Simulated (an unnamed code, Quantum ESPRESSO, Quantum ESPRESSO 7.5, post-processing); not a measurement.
# Thickness dependence of 1T-PdTe2

What does each added layer of 1T-PdTe2 bring in screening, and what does it do to the gap?

Program: Quantum ESPRESSO 7.5. Level of theory: plane-wave DFT, vdW-DF-cx, GBRV ultrasoft pseudopotentials made under PBE (geometry by the unnamed code with PAW datasets; geometry under PBE and PBE-D3(BJ)). Results are calculated unless marked as measured.

Most raw output is cut from this account.

## 1. The structure

The cell holds 3 atoms: 2 Te and 1 Pd. Its edges and angles: a = 4.030 Å, b = 4.030 Å, c = 19.541 Å, α = 90.0°, β = 90.0°, γ = 120.0°. It derives from PdTe2. Vacuum lies along c.

## 2. Geometry from the unnamed code, 1 layer

The geometry comes first, from a plane-wave PAW code, so that the later runs on this slab share one structure.

Input file input.yaml:

```yaml
crystal:
  lattice:
    - [4.03, 0.0, 0.0]
    - [-2.015, 3.4900823773, 0.0]
    - [0.0, 0.0, 19.5409979667]
  atoms:
    - { symbol: Te, position: [0.6666666667, 0.3333333333, 0.4349829018] }
    - { symbol: Pd, position: [0.0, 0.0, 0.5] }
    - { symbol: Te, position: [0.3333333333, 0.6666666667, 0.5650170982] }
kpoints:
  mp_grid: { grid: [6, 6, 1] }
hamiltonian:
  xc: pbe
scf:
  occupations: { method: fermi_dirac, width: 0.05 }
  convergence: { dr2_threshold: 1.0e-08 }
efield:
  axis: 3
  dipole_correction: true
  ramp_position: 0.97
  ramp_width: 0.04
relax:
  f_tol: 0.01
  cell: { fix: [c, alpha, beta] }
output:
  write_potential: true
  write_density: true
  volumetric_format: npy
```

Command:

```bash
$ dft run input.yaml --threads 4 --pin off --max-ram 8192MiB --backend cpu --events-out ev --progress --plain --runs-dir out
```

Elapsed: 8.4 s, on 4 threads of Arm Neoverse V1, shared host; peak memory 0.56 GiB.

The steps of the relaxation:

```csv
step,energy less that of the first step (eV),largest force component (eV/Å),pressure (GPa),volume (Å³)
1,0.0000,0.9589,1.42,274.84
2,-0.0193,0.7466,-1.15,278.16
3,-0.0986,0.0859,-0.17,276.72
4,-0.0998,0.0130,0.01,275.82
5,-0.0998,0.0018,0.00,275.64
6*,-0.0999,0.0018,0.00,275.64
```

Relaxation steps marked * repeat the geometry before them on a plane-wave basis chosen anew for their cell, so energy and pressure can jump there.

```
cell as run  before  after  change
      a (Å)   4.030  4.036  +0.1 %
      b (Å)   4.030  4.036  +0.1 %
```

The atoms that moved most (Å, along periodic axes as changes of fractional coordinates times the final cell, across vacuum about the mean position):

```csv
atom,dx,dy,dz,length
Te1,0.000,0.000,-0.103,0.103
Te3,0.000,0.000,0.103,0.103
```

The relaxed structure:

```cif
data_structure
_symmetry_space_group_name_H-M 'P 1'
_symmetry_Int_Tables_number 1
_cell_length_a 4.0358
_cell_length_b 4.0358
_cell_length_c 19.5410
_cell_angle_alpha 90.000
_cell_angle_beta 90.000
_cell_angle_gamma 120.000
_cell_volume 275.64
loop_
_atom_site_label
_atom_site_type_symbol
_atom_site_fract_x
_atom_site_fract_y
_atom_site_fract_z
_atom_site_occupancy
Te1 Te 0.66667 0.33333 0.42970 1
Pd2 Pd 0.00000 0.00000 0.50000 1
Te3 Te 0.33333 0.66667 0.57030 1
```

Read from the output:

```
free energy                                                      : -20933.4732 eV
energy at zero smearing                                          : -20933.4727 eV
smearing term TS                                                 : 0.001025 eV
Fermi energy                                                     : 0.1578 eV
gap by band count                                                : 0.4915 eV
symmetry operations                                              : 6
dipole along the normal                                          : -1.92e-6 e·Å
vacuum level at the upper face over a Fermi level inside the gap : 4.459 eV
vacuum level at the lower face over a Fermi level inside the gap : 4.459 eV
```

## 3. Ground state, 1 layer: no field

The zero-field run is the reference. tefield and dipfield are on already, so that all runs share k-points and boundary.

Level of this step: plane-wave DFT, vdW-DF-cx, GBRV ultrasoft pseudopotentials made under PBE (Quantum ESPRESSO 7.5). input_dft overrides the functional of the files.

Input file n1.f0.in:

```
&control
  prefix = 'n1.f0'
  outdir = './out'
  pseudo_dir = './pseudo'
  calculation = 'scf'
  tprnfor = .true.
  tefield = .true.
  dipfield = .true.
/
&system
  ibrav = 0
  nat = 3
  ntyp = 2
  ecutwfc = 40
  ecutrho = 200
  input_dft = 'vdw-df-cx'
  occupations = 'smearing'
  smearing = 'fd'
  degauss = 0.004
  edir = 3
  emaxpos = 0.97
  eopreg = 0.04
  eamp = 0.0
  nbnd = 18
/
&electrons
  conv_thr = 1e-09
  mixing_beta = 0.4
  electron_maxstep = 120
  mixing_mode = 'plain'
/
ATOMIC_SPECIES
  Te  127.6000  te_pbe_v1.uspp.F.UPF
  Pd  106.4200  pd_pbe_v1.4.uspp.F.UPF
CELL_PARAMETERS angstrom
  4.03579573131235 -0.00000000000000 -0.00000000000000
  -2.01789786565618 3.49510162780129 -0.00000000000000
  -0.00000000000000 -0.00000000000000 19.54099796670000
ATOMIC_POSITIONS crystal
  Te  0.666666666667 0.333333333333 0.429699474748
  Pd  0.000000000000 -0.000000000000 0.500000017289
  Te  0.333333333333 0.666666666667 0.570300507962
K_POINTS automatic
  6 6 1 0 0 0
```

Command:

```bash
$ OMP_NUM_THREADS=1 mpirun -n 4 pw.x -nk 2 -in n1.f0.in > n1.f0.out
```

Numbers from this step:

```
free energy                          : -3423.1539 eV
energy at zero smearing              : -3423.1531 eV
Fermi energy                         : -0.7056 eV
dipole along the normal              : 2.08e-5 e·Å
valence top, on the run's zero       : -0.9123 eV
conduction bottom, on the run's zero : -0.4180 eV
gap by band count                    : 0.4942 eV
```

The run needed 14 iterations to bring the estimated error under 1e-09 Ry; the largest force on any atom, held or free, is 0.08 eV/Å.

## 4. Electrostatic potential, 1 layer

The vacuum level is read from the electrostatic potential (plot_num = 11), averaged over planes.

Input file n1.f0.pot.in:

```
&inputpp
  prefix = 'n1.f0'
  outdir = './out'
  filplot = 'n1.f0.pot.dat'
  plot_num = 11
/
```

Command:

```bash
$ OMP_NUM_THREADS=1 mpirun -n 4 pp.x -in n1.f0.pot.in > n1.f0.pot.out
```

This step gave:

```
slope of the potential above                                          : 1.82e-4 eV/Å
upper vacuum line continued to the top atoms, over the valence top    : 4.821 eV
slope of the potential below                                          : -1.48e-4 eV/Å
lower vacuum line continued to the bottom atoms, over the valence top : 4.822 eV
vacuum level at the upper face over the valence top of the mesh       : 4.822 eV
vacuum level at the lower face over the valence top of the mesh       : 4.823 eV
```

Electrostatic potential energy of an electron, with the sawtooth; zero at the highest filled level of the SCF mesh. Potential energy, planar mean against z:

```
z (Å)  potential energy, planar mean (eV)
  0.0                                4.82
  0.5                                4.82
  1.0                                4.82
  1.5                                4.82
  2.0                                4.82
  2.5                                4.82
  3.0                                4.82
  3.5                                4.82
  4.0                                4.82
  4.5                                4.82
  5.0                                4.81
  5.5                                4.79
  6.0                                4.73
  6.5                                4.50
  7.0                                3.65
  7.5                                1.62
  8.0                                11.6
  8.5                                16.5
  9.0                                2.74
  9.5                               -5.31
 10.0                               -5.32
 10.5                                1.40
 11.0                                16.0
 11.5                                12.6
 12.0                                1.89
 12.5                                3.52
 13.0                                4.46
 13.5                                4.72
 14.0                                4.79
 14.5                                4.81
 15.0                                4.82
 15.5                                4.82
 16.0                                4.82
 16.5                                4.82
 17.0                                4.82
 17.5                                4.82
 18.0                                4.82
 18.5                                4.82
 19.0                                4.82
```

## 5. Self-consistent run, 1 layer: field 0.1 V/Å

eamp is the field in Hartree atomic units (1 a.u. = 51.42 V/Å). With dipfield on, it is the field in the vacuum beside an isolated sheet. The run starts from the density of the one before.

n1.f1.in is the input of step 3 with these lines changed:

```diff
@@ -1,3 +1,3 @@
 &control
-  prefix = 'n1.f0'
+  prefix = 'n1.f1'
   outdir = './out'
@@ -22,3 +22,3 @@
   eopreg = 0.04
-  eamp = 0.0
+  eamp = 0.00194469
   nbnd = 18
@@ -30,2 +30,3 @@
   mixing_mode = 'plain'
+  startingpot = 'file'
 /
```

Command:

```bash
$ cp -r out/n1.f0.save out/n1.f1.save
$ OMP_NUM_THREADS=1 mpirun -n 4 pw.x -nk 2 -in n1.f1.in > n1.f1.out
```

This step gave:

- free energy: -3423.1561 eV
- energy at zero smearing: -3423.1553 eV
- Fermi energy: -0.6925 eV
- dipole along the normal: 0.04339 e·Å
- valence top, on the run's zero: -0.8992 eV
- conduction bottom, on the run's zero: -0.4049 eV
- gap by band count: 0.4943 eV

## 6. Potential by pp.x, 1 layer

Input file n1.f1.pot.in:

```
&inputpp
  prefix = 'n1.f1'
  outdir = './out'
  filplot = 'n1.f1.pot.dat'
  plot_num = 11
/
```

Command:

```bash
$ OMP_NUM_THREADS=1 mpirun -n 4 pp.x -in n1.f1.pot.in > n1.f1.pot.out
```

Read from the output:

* slope of the potential above: 0.1001 eV/Å
* upper vacuum line continued to the top atoms, over the valence top: 4.682 eV
* slope of the potential below: 0.09980 eV/Å
* lower vacuum line continued to the bottom atoms, over the valence top: 4.964 eV

The slope in the vacuum is 0.100 eV/Å for an applied 0.10 V/Å, as it should be.

## 7. Bands along a path, 1 layer: no field

A bands run reads the converged density and follows the path given under K_POINTS.

n1.f0.bands.in is the input of step 5 with these lines changed:

```diff
@@ -1,7 +1,6 @@
 &control
-  prefix = 'n1.f1'
+  prefix = 'n1.f0.bands'
   outdir = './out'
   pseudo_dir = './pseudo'
-  calculation = 'scf'
-  tprnfor = .true.
+  calculation = 'bands'
   tefield = .true.
@@ -22,3 +21,3 @@
   eopreg = 0.04
-  eamp = 0.00194469
+  eamp = 0.0
   nbnd = 18
@@ -26,7 +25,6 @@
 &electrons
-  conv_thr = 1e-09
+  conv_thr = 1e-07
   mixing_beta = 0.4
   electron_maxstep = 120
-  mixing_mode = 'plain'
-  startingpot = 'file'
+  mixing_mode = 'local-TF'
 /
@@ -43,3 +41,7 @@
   Te  0.333333333333 0.666666666667 0.570300507962
-K_POINTS automatic
-  6 6 1 0 0 0
+K_POINTS crystal_b
+4
+  0.0000000000 0.0000000000 0.0000000000 12
+  0.5000000000 0.0000000000 0.0000000000 12
+  0.3333333333 0.3333333333 0.0000000000 12
+  0.0000000000 0.0000000000 0.0000000000 1
```

Command:

```bash
$ cp -r out/n1.f0.save out/n1.f0.bands.save
$ cp out/n1.f0.xml out/n1.f0.bands.xml
$ OMP_NUM_THREADS=1 mpirun -n 4 pw.x -nk 4 -in n1.f0.bands.in > n1.f0.bands.out
```

Read from the output:

```
dipole along the normal              : 2.08e-5 e·Å
valence top, on the run's zero       : -0.9122 eV
conduction bottom, on the run's zero : -0.6462 eV
gap by band count                    : 0.2660 eV
```

Band numbers count within the set of bands kept for display. Electronic bands along the path, in eV, zero at the highest filled level of the SCF mesh; v1 is the highest filled band, c1 the lowest empty one:

| point | v4 | v3 | v2 | v1 | c1 | c2 | c3 | c4 |
| --- | --- | --- | --- | --- | --- | --- | --- | --- |
| Γ | -1.92 | -0.64 | 0.00 | 0.00 | 1.66 | 1.66 | 3.56 | 3.81 |
| halfway | -2.55 | -1.58 | -0.88 | -0.50 | 0.34 | 1.47 | 4.17 | 4.51 |
| M | -3.08 | -2.60 | -2.04 | -1.58 | 1.06 | 1.49 | 3.57 | 5.02 |
| halfway | -3.12 | -2.90 | -1.86 | -1.60 | 0.73 | 0.99 | 4.48 | 5.89 |
| K | -3.21 | -2.37 | -1.96 | -1.96 | 0.62 | 0.62 | 5.01 | 6.39 |
| halfway | -2.74 | -1.63 | -1.58 | -0.37 | 0.61 | 0.86 | 4.61 | 4.64 |
| Γ | -1.92 | -0.64 | 0.00 | 0.00 | 1.66 | 1.66 | 3.56 | 3.81 |

An edge by band count lies at the Fermi level or within reach of the smearing, so that band is partly filled.

Along this path the valence top lies at Γ and the conduction bottom between Γ and M.

## 8. Polarisability from the dipole between 0 and 0.1 V/A, 1 layer

Read from the output:

| Property | Result |
| --- | --- |
| change of slope in the vacuum | 0.09996 eV/Å |
| polarisability a cell | 6.247 Å³ |
| sheet polarisability 4πα/A | 5.566 Å |

The change of the potential energy, second field less first by z:

```
z (Å)  change of the potential energy, second field less first (eV)
    0                                                        -0.348
    1                                                        -0.597
    2                                                        -0.497
    3                                                        -0.397
    4                                                        -0.298
    5                                                        -0.199
    6                                                        -0.105
    7                                                       -0.0311
    8                                                      -0.00337
    9                                                       0.00122
   10                                                       -5.1e-4
   11                                                       -2.3e-4
   12                                                        0.0115
   13                                                        0.0622
   14                                                         0.149
   15                                                         0.247
   16                                                         0.346
   17                                                         0.446
   18                                                         0.546
   19                                                         0.565
```

## 9. Geometry from the unnamed code, 2 layers

Level of this step: plane-wave DFT, PBE-D3(BJ), unnamed-code PAW (unnamed code).

System of this step: 1T-PdTe2, 2 layers, AA stacking. The cell holds 6 atoms: 4 Te and 2 Pd. Cell: a = 4.030 Å, b = 4.030 Å, c = 25.382 Å, α = 90.0°, β = 90.0°, γ = 120.0°. It derives from PdTe2. Vacuum lies along c.

input.yaml, the sections that differ from step 2:

```yaml
crystal:
  lattice:
    - [4.03, 0.0, 0.0]
    - [-2.015, 3.4900823773, 0.0]
    - [0.0, 0.0, 25.3819959334]
  atoms:
    - { symbol: Te, position: [0.6666666667, 0.3333333333, 0.3348830416] }
    - { symbol: Pd, position: [0.0, 0.0, 0.3849381668] }
    - { symbol: Te, position: [0.3333333333, 0.6666666667, 0.4349932919] }
    - { symbol: Te, position: [0.6666666667, 0.3333333333, 0.5650067081] }
    - { symbol: Pd, position: [0.0, 0.0, 0.6150618332] }
    - { symbol: Te, position: [0.3333333333, 0.6666666667, 0.6651169584] }
hamiltonian:
  xc: pbe
  dispersion: d3bj
# kpoints, scf, efield, relax, output: as in step 2
```

Command:

```bash
$ dft run input.yaml --threads 4 --pin off --max-ram 8192MiB --backend cpu --events-out ev --progress --plain --runs-dir out
```

Elapsed: 31 s, on 4 threads; peak memory 0.79 GiB; 2 min of CPU time.

Relaxation path:

```csv
step,energy less that of the first step (eV),largest force component (eV/Å),pressure (GPa),volume (Å³)
1,0.0000,1.1557,1.30,357.00
2,-0.2427,0.5093,-1.81,358.10
3,-0.4913,0.2347,-0.76,349.81
4,-0.5352,0.4597,0.23,348.03
5,-0.5667,0.0388,0.01,352.12
6,-0.5693,0.0184,0.03,354.47
7,-0.5695,0.0109,-0.01,355.63
8,-0.5695,0.0042,0.00,355.66
9*,-0.5694,0.0042,0.00,355.66
```

Relaxation steps marked * repeat the geometry before them on a plane-wave basis chosen anew for their cell, so energy and pressure can jump there.

Forces are held to the 6 operations that the run works with; a distortion that breaks them can't arise in this run.

| cell as run | before | after | change |
| --- | --- | --- | --- |
| a (Å) | 4.030 | 4.022 | -0.2 % |
| b (Å) | 4.030 | 4.022 | -0.2 % |

The atoms that moved most (Å, along periodic axes as changes of fractional coordinates times the final cell, across vacuum about the mean position):

```
atom     dx     dy      dz  length
 Te4  0.000  0.000  -0.496   0.496
 Te3  0.000  0.000   0.496   0.496
 Pd5  0.000  0.000  -0.415   0.415
 Pd2  0.000  0.000   0.415   0.415
 Te1  0.000  0.000   0.295   0.295
 Te6  0.000  0.000  -0.295   0.295
```

Final coordinates:

```xyz
6
Lattice="4.0225 0.0000 0.0000 -2.0112 3.4835 0.0000 0.0000 0.0000 25.3820" Properties=species:S:1:pos:R:3
Te    2.0112    1.1612    8.7950
Pd    0.0000    0.0000   10.1851
Te    0.0000    2.3224   11.5372
Te    2.0112    1.1612   13.8448
Pd    0.0000    0.0000   15.1969
Te    0.0000    2.3224   16.5870
```

Read from the output:

```
free energy                     : -41869.7907 eV
energy at zero smearing         : -41869.7832 eV
smearing term TS                : 0.01502 eV
Fermi energy                    : 2.538 eV
work function of the upper face : 4.646 eV
work function of the lower face : 4.646 eV
dipole along the normal         : 2.71e-6 e·Å
```

## 10. Ground state, 2 layers: no field

Level of this step: plane-wave DFT, vdW-DF-cx, GBRV ultrasoft pseudopotentials made under PBE (Quantum ESPRESSO 7.5). input_dft overrides the functional of the files.

Input file n2.f0.in:

```
&control
  prefix = 'n2.f0'
  outdir = './out'
  pseudo_dir = './pseudo'
  calculation = 'scf'
  tprnfor = .true.
  tefield = .true.
  dipfield = .true.
/
&system
  ibrav = 0
  nat = 6
  ntyp = 2
  ecutwfc = 40
  ecutrho = 200
  input_dft = 'vdw-df-cx'
  occupations = 'smearing'
  smearing = 'fd'
  degauss = 0.004
  edir = 3
  emaxpos = 0.97
  eopreg = 0.04
  eamp = 0.0
  nbnd = 32
/
&electrons
  conv_thr = 1e-09
  mixing_beta = 0.4
  electron_maxstep = 120
  mixing_mode = 'plain'
/
ATOMIC_SPECIES
  Te  127.6000  te_pbe_v1.uspp.F.UPF
  Pd  106.4200  pd_pbe_v1.4.uspp.F.UPF
CELL_PARAMETERS angstrom
  4.02245114932128 0.00000000000000 -0.00000000000000
  -2.01122557466064 3.48354488079414 0.00000000000000
  -0.00000000000000 -0.00000000000000 25.38199593340000
ATOMIC_POSITIONS crystal
  Te  0.666666666667 0.333333333333 0.346503696577
  Pd  0.000000000000 -0.000000000000 0.401271775827
  Te  0.333333333333 0.666666666667 0.454543185478
  Te  0.666666666667 0.333333333333 0.545456808882
  Pd  -0.000000000000 0.000000000000 0.598728224006
  Te  0.333333333333 0.666666666667 0.653496309229
K_POINTS automatic
  6 6 1 0 0 0
```

Command:

```bash
$ OMP_NUM_THREADS=1 mpirun -n 4 pw.x -nk 2 -in n2.f0.in > n2.f0.out
```

This step gave:

| Property | Result |
| --- | --- |
| free energy | -6847.0902 eV |
| energy at zero smearing | -6847.0814 eV |
| Fermi energy | 1.273 eV |
| dipole along the normal | 0 e·Å |
| valence top, on the run's zero | 2.141 eV |
| conduction bottom, on the run's zero | 1.299 eV |

By band count these two levels touch or overlap: there is no gap, and they are no band edges.

## 11. Potential by pp.x, 2 layers

Input file n2.f0.pot.in:

```
&inputpp
  prefix = 'n2.f0'
  outdir = './out'
  filplot = 'n2.f0.pot.dat'
  plot_num = 11
/
```

Command:

```bash
$ OMP_NUM_THREADS=1 mpirun -n 4 pp.x -in n2.f0.pot.in > n2.f0.pot.out
```

Numbers from this step:

```
work function of the upper face                                       : 4.807 eV
slope of the potential above                                          : 1.42e-4 eV/Å
upper vacuum line continued to the top atoms, over the Fermi level    : 4.806 eV
work function of the lower face                                       : 4.807 eV
slope of the potential below                                          : -1.08e-4 eV/Å
lower vacuum line continued to the bottom atoms, over the Fermi level : 4.806 eV
```

## 12. SCF with pw.x, 2 layers: field 0.1 V/Å

n2.f1.in is the input of step 10 with these lines changed:

```diff
@@ -1,3 +1,3 @@
 &control
-  prefix = 'n2.f0'
+  prefix = 'n2.f1'
   outdir = './out'
@@ -22,3 +22,3 @@
   eopreg = 0.04
-  eamp = 0.0
+  eamp = 0.00194469
   nbnd = 32
@@ -30,2 +30,3 @@
   mixing_mode = 'plain'
+  startingpot = 'file'
 /
```

Command:

```bash
$ cp -r out/n2.f0.save out/n2.f1.save
$ OMP_NUM_THREADS=1 mpirun -n 4 pw.x -nk 2 -in n2.f1.in > n2.f1.out
```

Numbers from this step:

| Property | Result |
| --- | --- |
| free energy | -6847.0943 eV |
| energy at zero smearing | -6847.0855 eV |
| Fermi energy | 1.287 eV |
| dipole along the normal | 0.08190 e·Å |
| valence top, on the run's zero | 2.155 eV |
| conduction bottom, on the run's zero | 1.311 eV |

By band count these two levels touch or overlap: there is no gap, and they are no band edges.

## 13. Electrostatic potential, 2 layers

Input file n2.f1.pot.in:

```
&inputpp
  prefix = 'n2.f1'
  outdir = './out'
  filplot = 'n2.f1.pot.dat'
  plot_num = 11
/
```

Command:

```bash
$ OMP_NUM_THREADS=1 mpirun -n 4 pp.x -in n2.f1.pot.in > n2.f1.pot.out
```

This step gave:

* slope of the potential above: 0.1001 eV/Å
* upper vacuum line continued to the top atoms, over the Fermi level: 4.668 eV
* slope of the potential below: 0.09986 eV/Å
* lower vacuum line continued to the bottom atoms, over the Fermi level: 4.946 eV

The slope in the vacuum is 0.100 eV/Å for an applied 0.10 V/Å, as it should be.

(Continued in part 2 of 2.)

[Logs are printed without paths, hosts, clocks, repeated set-up lines and the standing remarks that a program may print on its own settings, such as how far it seeks lower states.]

[Hosts, paths, dates, database ids (printed as entryN), source tags and the programs' standing remarks are cut or masked in the printed files.]

[Maps of the electrostatic potential energy from the unnamed code leave out the sawtooth potential of an applied field or a dipole correction, so their vacuum need not be flat; planar profiles and work functions include it.]
